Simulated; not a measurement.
# How settings change the result for glassy 66SiO2-6Al2O3-14Na2O-14Li2O (mol %) (109 atoms), part 2 of 2

One fixed geometry of glassy 66SiO2-6Al2O3-14Na2O-14Li2O (mol %) (109 atoms) is solved on a ladder of settings. A setting counts as converged where the r.m.s. difference of forces stays under 1 % of the r.m.s. force.

Kohn-Sham DFT, PBE, PAW (set soft_2), plane waves.

The cell: 23 Si, 4 Al, 10 Na, 10 Li and 62 O. The quench rate of 50 K/ps is orders of magnitude faster than experiment. The starting topology of bonds comes from the classical model. Sampling is at Γ alone, for a cell whose shortest periodic width is 11 Å.

So far, density (g/cm³): step 8 (what the reference run shows) 2.50.

### Step 9. Local order

These statistics describe the geometry on which the runs were made.

Density 2.50 g/cm³, 12.45 Å³ an atom.

Pair distribution functions g(r), in bins of 0.2 Å:

```csv
r (Å),total,O-O,O-Si,O-Li,O-Na,O-Al,Si-Si
1.50,1.33,0.00,5.55,0.00,0.00,0.00,0.00
1.70,2.36,0.00,7.93,0.00,0.00,10.98,0.00
1.90,0.38,0.00,0.00,3.67,0.00,0.00,0.00
2.10,0.36,0.00,0.00,2.84,0.18,0.51,0.00
2.30,0.27,0.00,0.00,0.48,1.96,0.00,0.00
2.50,1.17,2.34,0.00,0.55,2.71,0.00,0.00
2.70,1.38,3.56,0.00,0.00,1.34,0.00,0.00
2.90,0.81,0.93,0.00,0.51,1.53,0.00,0.94
3.10,1.14,0.91,0.27,1.08,0.80,0.44,4.82
3.30,0.91,0.69,0.66,0.31,0.56,1.96,0.97
3.50,0.86,0.78,1.08,1.21,0.64,0.52,0.00
3.70,1.04,0.74,1.87,1.01,0.77,0.79,0.15
3.90,1.04,0.74,1.65,1.27,0.46,1.28,0.94
4.10,1.23,0.83,1.92,1.14,1.19,1.94,0.72
4.30,1.11,0.76,1.50,1.32,0.98,1.29,1.67
4.50,1.04,0.82,1.08,1.38,1.42,1.85,1.31
4.70,0.94,1.27,0.64,0.47,1.66,0.60,1.10
4.90,1.06,1.44,0.70,1.05,0.95,0.36,1.19
5.10,1.00,1.32,0.58,0.94,1.31,0.84,0.86
5.30,0.95,1.26,0.81,0.93,0.75,0.63,1.09
```

Bonds by pair of elements; cutoffs follow the first minimum of g(r), held within bounds set by covalent radii, and pairs that aren't listed don't count as bonded:

| pair A-B | cutoff (Å) | bonds | mean length (Å) | spread (Å) | shortest (Å) | B about A | A about B |
| --- | --- | --- | --- | --- | --- | --- | --- |
| O-Si | 2.08 | 92 | 1.61 | 0.036 | 1.52 | 1.48 | 4 |
| O-Li | 2.38 | 32 | 2.02 | 0.102 | 1.90 | 0.516 | 3.2 |
| O-Na | 2.77 | 43 | 2.47 | 0.15 | 2.19 | 0.694 | 4.3 |
| O-Al | 2.19 | 16 | 1.75 | 0.088 | 1.67 | 0.258 | 4 |

The cutoffs for O-Li and O-Na fall short of the minimum of g(r), so counts run low and odd coordinations can be artefacts.

How many atoms have how many bonded neighbours:

| element | mean | 2 | 3 | 4 | 5 |
| --- | --- | --- | --- | --- | --- |
| Al | 4 | 0 | 0 | 4 | 0 |
| Li | 3.2 | 0 | 8 | 2 | 0 |
| Na | 4.3 | 1 | 0 | 4 | 5 |
| O | 2.95 | 25 | 21 | 10 | 6 |
| Si | 4 | 0 | 0 | 23 | 0 |

Oxygen atoms by the number of network formers (Si, P, Ge, B, Al, As, Ga) bound to them:

| network formers bound to O | O atoms | per cent |
| --- | --- | --- |
| 0 | 0 | 0 |
| 1 | 17 | 27.4 |
| 2 | 44 | 71 |
| 3 | 1 | 1.6 |

Network units: each former by its oxygen neighbours and how many of them bridge to another former:

```
former  O neighbours  bridging O  atoms
    Si             4           2      2
    Si             4           3     12
    Si             4           4      9
    Al             4           3      1
    Al             4           4      3
```

Rings of the network by King's shortest-path rule, up to 12 atoms, one path for each pair of neighbours; H, halogens, alkali and alkaline-earth atoms are left out, and the last column divides by all other atoms, bonded or not:

```csv
ring size (atoms),rings,per network atom
6,1,0.011
8,3,0.034
10,6,0.067
12,8,0.09
```

First main peaks of g(r), for some of the pairs, lie near 2.6 Å (O-O), 1.6 Å (O-Si), 2.0 Å (O-Li), 2.4 Å (O-Na), 1.7 Å (O-Al) and 3.1 Å (Si-Si). 71 % of the oxygens bridge two formers (Si and Al) and 27 % are non-bridging; 2 % join three. The commonest Si unit has 4 oxygens, 3 of them shared with other formers (12 of 23 atoms). Rings of 12 atoms are the most common (44 % of those counted); sizes run from 6 to 12, where the search stops.

The surroundings of Al27, one of the 4 Al atoms, nearest first, numbered as they follow in the input and with coordinates relative to it.

```csv
atom,x,y,z,distance (Å),bonds,Löwdin charge (e),Fx,Fy,Fz (eV/Å)
Al27,0.00,0.00,0.00,0.00,4,1.22,-0.58,1.40,-0.31
O98,0.10,-1.39,0.91,1.67,5,-1.10,0.09,-1.49,0.73
O85,1.28,0.69,-0.85,1.68,2,-0.87,0.88,-1.16,-0.19
O57,-0.74,1.27,0.92,1.73,3,-0.87,0.34,-0.86,0.35
O94,-1.01,-0.47,-1.74,2.07,3,-0.77,0.20,-0.54,1.41
Li41,-0.95,-2.51,-0.32,2.70,3,0.77,-0.04,-0.53,-0.07
Li44,0.91,-0.76,2.63,2.89,3,0.82,0.29,0.03,0.05
Si22,-2.40,0.54,-1.78,3.04,4,1.71,0.22,0.46,-0.43
O80,-3.11,0.23,-0.39,3.14,2,-0.77,0.90,-0.39,0.87
Si19,1.89,1.99,-1.53,3.15,4,1.71,-0.87,0.41,-0.36
```

The column of bonds counts only the pairs O-Si within 2.08 Å, O-Li within 2.38 Å, O-Na within 2.77 Å, O-Al within 2.19 Å; other neighbours, such as metal atoms beside each other in a compound, aren't counted, and periodic images can show an atom twice.

### Step 10. Summary of results

```
free energy per atom                             : -632.8518 eV/atom
pressure                                         : 6.16 GPa
r.m.s. force component                           : 0.8748 eV/Å
gap (highest filled to lowest empty level) : 2.457 eV
wall time of the 5 DFT runs                      : 1.7 min
```

What this shows: Tightening the reference moves its forces by 0.052 % with a cutoff of 500 eV, within the tolerance. No finished run tests a denser k-mesh on its own, so convergence there is open. Of the other numerical variants, cutoff 200 eV (28 %) lies over 1 %. Among the changes of functional, dispersion, potentials or spin set against this reference, functional r2SCAN (500 eV) moves the forces most, by 134 meV/Å r.m.s. (15 %).

The highest filled and lowest empty levels differ by 2.46 eV (at Γ alone); a semilocal functional tends to put such gaps too low. In a disordered cell it changes from sample to sample, and tail or defect levels can set it. Forces differ by site in this geometry: O atoms with 5 neighbours bear 2.5 eV/Å on average, against 1.1 eV/Å for those with 2. 71 % of the oxygens bridge two formers (Si and Al) and 27 % are non-bridging; 2 % join three.

**Limits.** The geometry was minimised with a classical potential after classical dynamics and isn't relaxed at this level: its force components are 0.87 eV/Å r.m.s. The stress is far from hydrostatic: its diagonal is 6.8, 7.8, 4.0 GPa, compression counted positive. The pressure of 6.2 GPa belongs to a cell and atoms that aren't relaxed at this level.

Wall times in the study that this comes from, which may hold more runs than are used here (Na10Li10Al4Si23O62, 109 atoms, k-mesh 1×1×1), all on 4 threads of Intel Xeon Platinum 8488C (Sapphire Rapids), shared host:

| run | level | cutoff | wall time |
| --- | --- | --- | --- |
| SCF and DOS | PBE | 420 eV | 17 s |
| SCF and DOS (altered settings) | PBE | 200 eV | 7.2 s |
| SCF and DOS | r2SCAN | 500 eV | 39 s |
| SCF and DOS | revPBE | 420 eV | 18 s |
| SCF and DOS | PBE | 500 eV | 22 s |

[Logs are printed without paths, hosts, clocks, repeated set-up lines and the standing remarks that a program may print on its own settings, such as how far it seeks lower states.]

[Hosts, paths, dates, database ids (printed as entryN), source tags and the programs' standing remarks are cut or masked in the printed files.]
